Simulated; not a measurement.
# B on Ti(0001): change of the work function, part 3 of 4

How does B on the fcc site change the work function of Ti(0001) as the layer fills?

Plane-wave DFT, PBE, built-in PAW.

So far, work function, upper face (eV): step 2 (the clean slab) 4.37; step 3 (37 atoms, coverage 0.111 ML, cell 3x3) 4.66.

## 4. Adsorbate added, k-mesh 6×6×1, coverage 0.25 ML

System of this step: B/Ti(0001). The cell holds 17 atoms: 16 Ti and 1 B. Cell: a = 5.900 Å, b = 5.900 Å, c = 26.769 Å, α = 90.0°, β = 90.0°, γ = 60.0°. Vacuum lies along c.

Another coverage, to see how the dipoles act on each other as their distance changes.

File input.yaml:

```yaml
crystal:
  lattice:
    - [5.9, 0.0, 0.0]
    - [2.95, 5.1095498824, 0.0]
    - [0.0, 0.0, 26.7693427757]
  atoms:
    - { symbol: Ti, position: [0.3333333333, 0.3333333333, 0.3362054898] }
    - { symbol: Ti, position: [0.0, 0.0, 0.4237048363] }
    - { symbol: Ti, position: [0.3333333333, 0.3333333333, 0.5137445445] }
    - { symbol: Ti, position: [0.0, 0.0, 0.5947579219] }
    - { symbol: Ti, position: [0.3333333333, 0.8333333333, 0.3362054898] }
    - { symbol: Ti, position: [0.0, 0.5, 0.4237048363] }
    - { symbol: Ti, position: [0.3333333333, 0.8333333333, 0.5137445445] }
    - { symbol: Ti, position: [0.0, 0.5, 0.5947579219] }
    - { symbol: Ti, position: [0.8333333333, 0.3333333333, 0.3362054898] }
    - { symbol: Ti, position: [0.5, 0.0, 0.4237048363] }
    - { symbol: Ti, position: [0.8333333333, 0.3333333333, 0.5137445445] }
    - { symbol: Ti, position: [0.5, 0.0, 0.5947579219] }
    - { symbol: Ti, position: [0.8333333333, 0.8333333333, 0.3362054898] }
    - { symbol: Ti, position: [0.5, 0.5, 0.4237048363] }
    - { symbol: Ti, position: [0.8333333333, 0.8333333333, 0.5137445445] }
    - { symbol: Ti, position: [0.5, 0.5, 0.5947579219] }
    - { symbol: B, position: [0.1666666667, 0.1666666667, 0.6637945102] }
kpoints:
  mp_grid: { grid: [6, 6, 1] }
hamiltonian:
  xc: pbe
scf:
  occupations: { method: fermi_dirac, width: 0.1 }
  convergence: { dr2_threshold: 1.0e-08 }
efield:
  axis: 3
  dipole_correction: true
  ramp_position: 0.97
  ramp_width: 0.06
relax:
  f_tol: 0.02
  max_steps: 60
  constraints: [{ sites: [0, 1, 4, 5, 8, 9, 12, 13] }]
output:
  dos: { projected: true, e_range: [-8, 4] }
  write_potential: true
  write_density: true
  volumetric_format: npy
  elf: true
```

On the command line:

```sh
$ dft run input.yaml --threads 4 --pin off --max-ram 16384MiB --backend cpu --events-out ev --progress --plain --runs-dir out
```

Numbers of over 12 decimals in the logs are rounded to 6 here.

The program printed:

```text
[...]
Crystal: 17 atoms, lattice volume = 806.998 Å³
Basis set: ecut = 420 eV, 15629 PW (Γ), exchange–correlation on 80×80×360 points (8 copies of the dense FFT grid, shifted against one another)
Bands: 117, of which v1, the nominal top of the filled ones, is band 98 counted from 1 (97 counted from 0)
Symmetry: 6 space group operations
[...]
k-points: 7 of 36 (time reversal used)
[...]
SCF iter   1: F=—  HF=-40141.524775 eV  |F-HF|=—  |Δ(HF+E_count)|=         —  Δρ=1.08e-2  dr2=2.51e1  ethr=1.77e-3  p=-0.133 e·Å  D=-2.98e-2 V/Å  ΔV_dip=0.80 eV  dr2_dipole=1.17e1  V_vac-E_F(+/−)=4.97/4.17 eV  ⟨swp⟩=9.3  Hψ=3877  notcnv=0
[...]
SCF iter  10: F=-40141.339844 eV  HF=-40141.339844 eV  |F-HF|=9.35e-9  |Δ(HF+E_count)|=   4.33e-8  Δρ=4.39e-7  dr2=2.10e-9  ethr=5.13e-12  p=-0.153 e·Å  D=-3.43e-2 V/Å  ΔV_dip=0.92 eV  dr2_dipole=7.40e-11  V_vac-E_F(+/−)=5.33/4.41 eV  ⟨swp⟩=13.1  Hψ=6533  notcnv=0
SCF 1 converged in 10 iterations: F = -40141.339844 eV  dr2 = 2.10e-9
[...]
relax step   1: F+E_penalty+E_count = -40141.33984382 eV  Δ(F+E_penalty+E_count) = +0.000e0 eV  max|allowed force component| = 2.739e0 eV/Å  Δτ_max = 0.0000 Å  (10 SCF iters, accepted)
[...]
SCF iter  10: F=-40142.097004 eV  HF=-40142.097004 eV  |F-HF|=6.18e-9  |Δ(HF+E_count)|=   2.67e-8  Δρ=6.10e-7  dr2=6.55e-9  ethr=5.13e-12  p=-0.149 e·Å  D=-3.35e-2 V/Å  ΔV_dip=0.90 eV  dr2_dipole=3.62e-10  V_vac-E_F(+/−)=5.31/4.41 eV  ⟨swp⟩=9.3  Hψ=6184  notcnv=0
SCF 2 converged in 10 iterations: F = -40142.097004 eV  dr2 = 6.55e-9
[...]
relax step   2: F+E_penalty+E_count = -40142.09700412 eV  Δ(F+E_penalty+E_count) = -7.572e-1 eV  max|allowed force component| = 1.938e0 eV/Å  Δτ_max = 0.1949 Å  (10 SCF iters, accepted)
[...]
SCF iter  10: F=-40142.377269 eV  HF=-40142.377269 eV  |F-HF|=7.55e-9  |Δ(HF+E_count)|=   3.72e-8  Δρ=5.39e-7  dr2=3.47e-9  ethr=5.13e-12  p=-0.132 e·Å  D=-2.96e-2 V/Å  ΔV_dip=0.79 eV  dr2_dipole=4.76e-13  V_vac-E_F(+/−)=5.20/4.41 eV  ⟨swp⟩=11.0  Hψ=5827  notcnv=0
SCF 3 converged in 10 iterations: F = -40142.377269 eV  dr2 = 3.47e-9
relax step   3: F+E_penalty+E_count = -40142.37726890 eV  Δ(F+E_penalty+E_count) = -2.803e-1 eV  max|allowed force component| = 2.646e-1 eV/Å  Δτ_max = 0.1918 Å  (10 SCF iters, accepted)
[...]
relax step   4: F+E_penalty+E_count = -40142.44721554 eV  Δ(F+E_penalty+E_count) = -6.995e-2 eV  max|allowed force component| = 1.152e-1 eV/Å  Δτ_max = 0.1677 Å  (10 SCF iters, accepted)
[...]
relax step   5: F+E_penalty+E_count = -40142.45786186 eV  Δ(F+E_penalty+E_count) = -1.065e-2 eV  max|allowed force component| = 5.291e-2 eV/Å  Δτ_max = 0.0445 Å  (9 SCF iters, accepted)
SCF iter   1: F=—  HF=-40142.458485 eV  |F-HF|=—  |Δ(HF+E_count)|=         —  Δρ=4.51e-4  dr2=9.45e-3  ethr=2.31e-4  p=-0.113 e·Å  D=-2.54e-2 V/Å  ΔV_dip=0.68 eV  dr2_dipole=1.86e-4  V_vac-E_F(+/−)=5.10/4.42 eV  ⟨swp⟩=1.1  Hψ=1004  notcnv=0
[...]
SCF iter   8: F=-40142.458253 eV  HF=-40142.458253 eV  |F-HF|=2.74e-9  |Δ(HF+E_count)|=   7.78e-9  Δρ=2.59e-7  dr2=1.80e-9  ethr=5.13e-12  p=-0.114 e·Å  D=-2.55e-2 V/Å  ΔV_dip=0.68 eV  dr2_dipole=2.02e-11  V_vac-E_F(+/−)=5.10/4.42 eV  ⟨swp⟩=9.9  Hψ=5162  notcnv=0
SCF 6 converged in 8 iterations: F = -40142.458253 eV  dr2 = 1.80e-9
relax step   6: F+E_penalty+E_count = -40142.45825252 eV  Δ(F+E_penalty+E_count) = -3.907e-4 eV  max|allowed force component| = 5.871e-3 eV/Å  Δτ_max = 0.0117 Å  (8 SCF iters, accepted)
[...]
the search or the solves at the SCF's close seem to have found levels that the self-consistency loop had missed (the run counts 1). By its estimate they hold 3.76e-6 electrons. The energies and the density leave them out; if the run goes on with those levels, later outputs use occupations computed again with them
SCF converged after 8 iterations
Free energy (F): -40142.458253 eV
[...]
Internal energy: -40141.502367 eV  (E = F + TS)
E sigma→0 (E₀):  -40141.980310 eV
Entropy (-TS):   -0.955885 eV (-56.229 meV/atom)
Fermi energy:    1.695464 eV
Dipole field:    D = -0.025485 V/Å  (p = -0.113655 e·Å, saw-weighted, corrected)
Work function:   Φ+ = 5.0978 eV   Φ− = 4.4156 eV
[...]
--- Forces (eV/Å), atoms counted from 1 ---
  atom   1  Ti    -0.02570288    -0.01483956     0.58939872
  atom   2  Ti     0.03002158     0.01733297    -0.61163182
  atom   3  Ti    -0.00166374    -0.00096056     0.00132560
  atom   4  Ti     0.00214754     0.00123988     0.00108581
  atom   5  Ti     0.00000000     0.02967913     0.58939872
  atom   6  Ti     0.00000000    -0.03466593    -0.61163182
  atom   7  Ti     0.00000000     0.00192112     0.00132560
  atom   8  Ti    -0.00000000    -0.00247977     0.00108581
  atom   9  Ti     0.02570288    -0.01483956     0.58939872
  atom  10  Ti    -0.03002158     0.01733297    -0.61163182
  atom  11  Ti     0.00166374    -0.00096056     0.00132560
  atom  12  Ti    -0.00214754     0.00123988     0.00108581
  atom  13  Ti     0.00000000     0.00000000     0.55747115
  atom  14  Ti     0.00000000    -0.00000000    -0.49026895
  atom  15  Ti     0.00000000     0.00000000    -0.00587056
  atom  16  Ti     0.00000000     0.00000000     0.00076789
  atom  17  B      0.00000000    -0.00000000    -0.00261294
  max |Σ_I F_I| component: 2.15e-5 eV/Å
--- Band table (eV; the first three rows and the last of 7) ---
  k-point 0: bands = [... 94 lower, 1.9642, 1.9642, 1.9798, 2.0780, 2.2217, 2.2654, 2.2654, 2.4398, ... 15 higher]
  k-point 1: bands = [... 94 lower, 1.8578, 1.8903, 1.8984, 1.9420, 2.0602, 2.1232, 2.1696, 2.2685, ... 15 higher]
  k-point 2: bands = [... 94 lower, 1.5184, 1.6803, 1.7161, 1.7281, 1.8193, 1.8584, 1.9376, 1.9530, ... 15 higher]
  k-point 6: bands = [... 94 lower, 1.3285, 1.3466, 1.3718, 1.4774, 1.6151, 1.6167, 1.6468, 1.7445, ... 15 higher]
--- Relaxed structure (6 steps of the walk, 6 accepted, 0 SCFs on fresh bases) ---
  F+E_penalty+E_count = -40142.45825252 eV   max|allowed force component| = 5.871e-3 eV/Å
  atoms:
    - { symbol: Ti, position: [0.333333, 0.333333, 0.3362054898] }
    - { symbol: Ti, position: [2.6667121670171395e-17, 2.6667121670171398e-17, 0.423705] }
    - { symbol: Ti, position: [0.339464, 0.339464, 0.514014] }
    - { symbol: Ti, position: [-0.000216861, -0.000216861, 0.595135] }
    - { symbol: Ti, position: [0.333333, 0.833333, 0.3362054898] }
    - { symbol: Ti, position: [8.326672684688674e-17, 0.500000, 0.423705] }
    - { symbol: Ti, position: [0.339464, 0.821071, 0.514014] }
    - { symbol: Ti, position: [-0.000216861, 0.500434, 0.595135] }
    - { symbol: Ti, position: [0.833333, 0.333333, 0.3362054898] }
    - { symbol: Ti, position: [0.5, 2.6667121670171398e-17, 0.423705] }
    - { symbol: Ti, position: [0.821071, 0.339464, 0.514014] }
    - { symbol: Ti, position: [0.500434, -0.000216861, 0.595135] }
    - { symbol: Ti, position: [0.833333, 0.833333, 0.3362054898] }
    - { symbol: Ti, position: [0.500000, 0.500000, 0.423705] }
    - { symbol: Ti, position: [0.833333, 0.833333, 0.509929] }
    - { symbol: Ti, position: [0.500000, 0.500000, 0.602328] }
    - { symbol: B, position: [0.166667, 0.166667, 0.642673] }
```

Wall time 2.2 min (4 threads of Arm Neoverse V1, shared host); peak memory 2.3 GiB.

Step by step:

| step | energy less that of the first step (eV) | largest force component (eV/Å) |
| --- | --- | --- |
| 1 | 0.0000 | 2.7385 |
| 2 | -0.7572 | 1.9376 |
| 3 | -1.0374 | 0.2646 |
| 4 | -1.1074 | 0.1152 |
| 5 | -1.1180 | 0.0529 |
| 6 | -1.1184 | 0.0059 |

Forces are held to the 6 operations that the run works with; a distortion that breaks them can't arise in this run.

The atoms that moved most (Å):

| atom | dx | dy | dz | length |
| --- | --- | --- | --- | --- |
| B17 | 0.000 | 0.000 | -0.565 | 0.565 |
| Ti16 | 0.000 | 0.000 | 0.203 | 0.203 |
| Ti15 | 0.000 | 0.000 | -0.102 | 0.102 |
| Ti11 | -0.054 | 0.031 | 0.007 | 0.063 |
| Ti3 | 0.054 | 0.031 | 0.007 | 0.063 |
| Ti7 | 0.000 | -0.063 | 0.007 | 0.063 |
| Ti8 | 0.000 | 0.002 | 0.010 | 0.010 |
| Ti4 | -0.002 | -0.001 | 0.010 | 0.010 |

The relaxed structure:

```cif
data_structure
_symmetry_space_group_name_H-M 'P 1'
_symmetry_Int_Tables_number 1
_cell_length_a 5.9000
_cell_length_b 5.9000
_cell_length_c 26.7693
_cell_angle_alpha 90.000
_cell_angle_beta 90.000
_cell_angle_gamma 60.000
_cell_volume 807.00
loop_
_atom_site_label
_atom_site_type_symbol
_atom_site_fract_x
_atom_site_fract_y
_atom_site_fract_z
_atom_site_occupancy
Ti1 Ti 0.33333 0.33333 0.33621 1
Ti2 Ti 0.00000 0.00000 0.42370 1
Ti3 Ti 0.33946 0.33946 0.51401 1
Ti4 Ti 0.99978 0.99978 0.59513 1
Ti5 Ti 0.33333 0.83333 0.33621 1
Ti6 Ti 0.00000 0.50000 0.42370 1
Ti7 Ti 0.33946 0.82107 0.51401 1
Ti8 Ti 0.99978 0.50043 0.59513 1
Ti9 Ti 0.83333 0.33333 0.33621 1
Ti10 Ti 0.50000 0.00000 0.42370 1
Ti11 Ti 0.82107 0.33946 0.51401 1
Ti12 Ti 0.50043 0.99978 0.59513 1
Ti13 Ti 0.83333 0.83333 0.33621 1
Ti14 Ti 0.50000 0.50000 0.42370 1
Ti15 Ti 0.83333 0.83333 0.50993 1
Ti16 Ti 0.50000 0.50000 0.60233 1
B17 B 0.16667 0.16667 0.64267 1
```

Numbers from this step:

* energy at zero smearing: -40141.9803 eV
* work function, upper face: 5.098 eV
* work function, lower face: 4.416 eV
* dipole along the normal: -0.1137 e·Å
* step between the vacuum levels: 0.6822 eV

The density of states has structure finer than the step of the table below, so its rows give means over 0.25 eV, whole bins alone (the curve runs from -8 to 0.81 eV). Peaks (eV: height): -0.960: 56.1, -0.870: 47.7, -0.780: 78.7, -0.720: 47.5, 0.180: 46.3, 0.390: 47.6, 0.750: 48.5.

Density of states against energy, zero at the Fermi level; means over each step:

| energy (eV) | density of states (states/eV a cell) |
| --- | --- |
| -6.50 | 0 |
| -6.25 | 0.419 |
| -6.00 | 2.10 |
| -5.75 | 4.42 |
| -5.50 | 0.460 |
| -5.25 | 1.33 |
| -5.00 | 1.41 |
| -4.75 | 1.38 |
| -4.50 | 1.97 |
| -4.25 | 2.45 |
| -4.00 | 2.87 |
| -3.75 | 4.40 |
| -3.50 | 3.23 |
| -3.25 | 2.09 |
| -3.00 | 7.91 |
| -2.75 | 7.69 |
| -2.50 | 8.11 |
| -2.25 | 16.8 |
| -2.00 | 17.7 |
| -1.75 | 21.1 |
| -1.50 | 17.3 |
| -1.25 | 18.1 |
| -1.00 | 28.8 |
| -0.75 | 37.7 |
| -0.50 | 21.3 |
| -0.25 | 24.1 |
| 0.00 | 26.6 |
| 0.25 | 35.5 |
| 0.50 | 30.9 |

Projected DOS per atom over height of the atomic layer and energy from the Fermi level. Layers: Ti4 Ti4 Ti4 Ti4 B from below.

Values in states/eV, 22 rows by 5 columns, each cell a mean:
```
2.50 1.90 1.67 1.68 0.37
2.68 1.50 1.55 1.86 0.54
2.25 1.13 1.00 1.48 1.28
1.50 1.54 1.43 1.67 0.92
1.63 1.37 1.49 1.52 1.44
0.89 1.06 1.17 1.00 0.79
1.03 1.32 1.29 0.94 0.69
0.81 1.24 1.28 0.92 0.55
0.37 0.48 0.48 0.40 0.24
0.41 0.46 0.41 0.39 0.24
0.19 0.19 0.19 0.12 0.10
0.23 0.24 0.33 0.14 0.15
0.16 0.14 0.22 0.06 0.14
0.06 0.17 0.12 0.03 0.06
0.07 0.15 0.08 0.02 0.10
0.04 0.08 0.03 0.01 0.07
0.00 0.01 0.06 0.48 1.94
0.00 0.01 0.03 0.10 0.27
0.00 0.00 0.00 0.00 0.00
0.00 0.00 0.00 0.00 0.00
0.00 0.00 0.00 0.00 0.00
0.00 0.00 0.00 0.00 0.00
```
Columns: height of the atomic layer (Å) from 9 to 17.2 (not evenly spaced); rows upwards: energy from the Fermi level (eV) from -7.96 to 0.745.

Valence density in the ca plane at fractional y = 0.000, with atoms of Ti within 0.2 Å of it. It is the smooth field of the valence electrons, not physical close to the nuclei.

Values in units of 1e0 e/Å³, 9 rows by 16 columns, each cell a mean:
```
0.2 0.2 3.9 2.2 0.2 0.2 0.8 5.1 0.4 0.0 0.0 0.0 0.0 0.0 0.0 0.0
0.4 0.2 0.3 0.3 0.3 0.4 0.2 0.4 0.1 0.0 0.0 0.0 0.0 0.0 0.0 0.0
0.5 0.2 0.2 0.2 0.3 0.4 0.2 0.2 0.1 0.0 0.0 0.0 0.0 0.0 0.0 0.0
0.2 0.2 2.8 1.5 0.2 0.2 0.6 3.7 0.3 0.0 0.0 0.0 0.0 0.0 0.0 0.0
0.2 0.3 6.0 3.4 0.2 0.2 1.2 7.8 0.7 0.0 0.0 0.0 0.0 0.0 0.0 0.0
0.3 0.2 1.4 0.8 0.2 0.2 0.3 1.8 0.4 0.1 0.0 0.0 0.0 0.0 0.0 0.0
0.5 0.2 0.2 0.2 0.2 0.4 0.2 0.3 0.4 0.2 0.0 0.0 0.0 0.0 0.0 0.0
0.3 0.2 0.8 0.5 0.2 0.3 0.3 1.0 0.4 0.1 0.0 0.0 0.0 0.0 0.0 0.0
0.2 0.2 5.4 3.1 0.2 0.2 1.0 7.0 0.6 0.0 0.0 0.0 0.0 0.0 0.0 0.0
```
Columns run along c (16.0 Å, from fractional 0.32 to 0.92 of the cell), rows up along a (5.9 Å). Atoms in or near the plane, at fractional coordinates: Ti at (0.42, 0.00), Ti at (0.60, 0.00), Ti at (0.42, 0.50), Ti at (0.60, 0.50).

ELF in the ca plane at fractional y = 0.000, with atoms of Ti within 0.2 Å of it. It is the smooth field of the valence electrons, not physical close to the nuclei.

Ten even steps from '0' (0.00) to '9' (0.87), each cell a mean:
```
56663364562366676246365101100000000000000000
22343146531332234225652001000000000000000000
12123312123211112321211221100000000000000000
23113532245212311443234442100000000000000000
22113422234212212332123332100000000000000000
11233123322321123213431111000000000000000000
34553266651344455236663000000000000000000000
67763361362367886254055111110000000000000000
56663364562366786246364135431000000000000000
22343146531332334224542478753100000000000000
12123212113311112321225899864100000000000000
33113532245311211343358999864200000000000000
22113422224311111332247999864200000000000000
11233123322321123212333688753100000000000000
34553266651355565236663256642100000000000000
67763361362367886254155113321000000000000000
```
Columns run along c (16.0 Å, from fractional 0.32 to 0.92 of the cell), rows up along a (5.9 Å). Atoms in or near the plane, at fractional coordinates: Ti at (0.42, 0.00), Ti at (0.60, 0.00), Ti at (0.42, 0.50), Ti at (0.60, 0.50).

Electrostatic potential energy in the ca plane at fractional y = 0.000, with atoms of Ti within 0.2 Å of it. With pseudopotentials it is smooth inside the atoms' cores, unlike the true potential.

Values in eV, 9 rows by 16 columns, each cell a mean:
```
  1   0 -28 -19   1   2  -9 -32  -7   6   7   7   7   7   7   7
 -9   0  -4  -2  -3  -7   0  -6   2   6   7   7   7   7   7   7
-11   0  -1   0  -4  -9   1  -2   3   6   7   7   7   7   7   7
  0   0 -24 -16   1   1  -7 -28  -5   6   7   7   7   7   7   7
  3   0 -32 -24   2   3 -13 -35  -9   6   7   7   7   7   7   7
 -3   1 -16 -10   1  -1  -4 -19  -2   5   7   7   7   7   7   7
-13   0   1   2  -2  -9   1   1   0   4   7   7   7   7   7   7
 -5   1 -11  -6   0  -3  -2 -13  -1   5   7   7   7   7   7   7
  2   0 -31 -23   2   3 -12 -34  -8   6   7   7   7   7   7   7
```
Columns run along c (16.0 Å, from fractional 0.32 to 0.92 of the cell; values clipped at the 3rd and 97th percentile), rows up along a (5.9 Å). Atoms in or near the plane, at fractional coordinates: Ti at (0.42, 0.00), Ti at (0.60, 0.00), Ti at (0.42, 0.50), Ti at (0.60, 0.50).

The relaxation took 6 steps and lowered the energy by 1.1 eV; the largest force on the free atoms ends at 0.0059 eV/Å.

By hand: a sheet of dipoles makes a step −p/(ε₀A) in the electron's potential. With e/ε₀ = 180.95 V·Å, p = -0.1137 e·Å and A = 30.15 Å², that is −180.95 × (-0.1137) / 30.15 = +0.682 eV, and the two vacuum levels of the run differ by +0.682 eV.

The covered face has 5.10 eV, +0.72 eV against the clean one; the bare back face has moved by -0.01 eV, a measure of how thin the slab is.

## 5. The covered slab, k-mesh 6×6×1, coverage 0.5 ML

System of this step: B/Ti(0001). The cell holds 18 atoms: 16 Ti and 2 B. Cell: a = 5.900 Å, b = 5.900 Å, c = 26.769 Å, α = 90.0°, β = 90.0°, γ = 60.0°. Vacuum lies along c.

Another coverage, to see how the dipoles act on each other as their distance changes.

input.yaml: that of step 4 with these lines changed.

```diff
@@ -23,2 +23,3 @@
     - { symbol: B, position: [0.1666666667, 0.1666666667, 0.6637945102] }
+    - { symbol: B, position: [0.6666666667, 0.1666666667, 0.6637945102] }
 kpoints:
```

The program printed:

```text
[...]
Crystal: 18 atoms, lattice volume = 806.998 Å³
Basis set: ecut = 420 eV, 15629 PW (Γ), exchange–correlation on 80×80×360 points (8 copies of the dense FFT grid, shifted against one another)
Bands: 119, of which v1, the nominal top of the filled ones, is band 99 counted from 1 (98 counted from 0)
Symmetry: 4 space group operations
[...]
- { symbol: Ti, position: [0.833333, 0.8333333333, 0.3362054898] }
    - { symbol: Ti, position: [0.500000, 0.5, 0.423705] }
    - { symbol: Ti, position: [0.834969, 0.830062, 0.509158] }
    - { symbol: Ti, position: [0.505563, 0.488873, 0.605081] }
    - { symbol: B, position: [0.213292, 0.073417, 0.645305] }
    - { symbol: B, position: [0.713292, 0.073417, 0.645305] }
[key lines of the parts left out:]
SCF converged after 8 iterations
Free energy (F): -40297.025609 eV
Fermi energy:    1.915153 eV
Dipole field:    D = -0.015029 V/Å  (p = -0.067024 e·Å, saw-weighted, corrected)
Work function:   Φ+ = 4.8149 eV   Φ− = 4.4126 eV
```

It took 5 min on 4 threads; peak memory 2.7 GiB; 19 min of CPU time.

The steps of the relaxation:

| step | energy less that of the first step (eV) | largest force component (eV/Å) |
| --- | --- | --- |
| 1 | 0.0000 | 2.2161 |
| 2 | -1.3317 | 1.2823 |
| 3 | -1.6128 | 0.7180 |
| 4 | -1.7718 | 0.1986 |
| 5 | -1.8041 | 0.2749 |
| 6 | -1.8365 | 0.0459 |
| 7 | -1.8387 | 0.0156 |

The run keeps the 4 symmetry operations that it works with, so distortions that break them were not tested.

The atoms that moved most (Å):

| atom | dx | dy | dz | length |
| --- | --- | --- | --- | --- |
| B18 | 0.000 | -0.476 | -0.495 | 0.687 |
| B17 | 0.000 | -0.476 | -0.495 | 0.687 |
| Ti8 | 0.000 | -0.057 | 0.276 | 0.282 |
| Ti16 | 0.000 | -0.057 | 0.276 | 0.282 |
| Ti15 | 0.000 | -0.017 | -0.123 | 0.124 |
| Ti7 | 0.000 | -0.017 | -0.123 | 0.124 |
| Ti4 | 0.000 | -0.080 | -0.080 | 0.113 |
| Ti12 | 0.000 | -0.080 | -0.080 | 0.113 |

Final coordinates:

```xyz
18
Lattice="5.9000 0.0000 0.0000 2.9500 5.1095 0.0000 0.0000 0.0000 26.7693" Properties=species:S:1:pos:R:3
Ti    2.9500    1.7032    9.0000
Ti    0.0000    0.0000   11.3423
Ti    2.9500    1.8068   13.7931
Ti    0.0000   -0.0801   15.8415
Ti    4.4250    4.2580    9.0000
Ti    1.4750    2.5548   11.3423
Ti    4.4250    4.2412   13.6298
Ti    1.4750    2.4979   16.1976
Ti    5.9000    1.7032    9.0000
Ti    2.9500    0.0000   11.3423
Ti    5.9000    1.8068   13.7931
Ti    2.9500   -0.0801   15.8415
Ti    7.3750    4.2580    9.0000
Ti    4.4250    2.5548   11.3423
Ti    7.3750    4.2412   13.6298
Ti    4.4250    2.4979   16.1976
B     1.4750    0.3751   17.2744
B     4.4250    0.3751   17.2744
```

(Part 3 of 4 ends here.)

[Logs are printed without paths, hosts, clocks, repeated set-up lines and the standing remarks that a program may print on its own settings, such as how far it seeks lower states.]

[Hosts, paths, dates, database ids (printed as entryN), source tags and the programs' standing remarks are cut or masked in the printed files.]

[Maps of the electrostatic potential energy from the program leave out the sawtooth potential of an applied field or a dipole correction, so their vacuum need not be flat; planar profiles and work functions include it.]

[The density of states shown here was stored with 400 of the rows of the run's finer table, so its peaks can read low, often by over a quarter, or be missed, and its means over a window can be off by a tenth or more.]
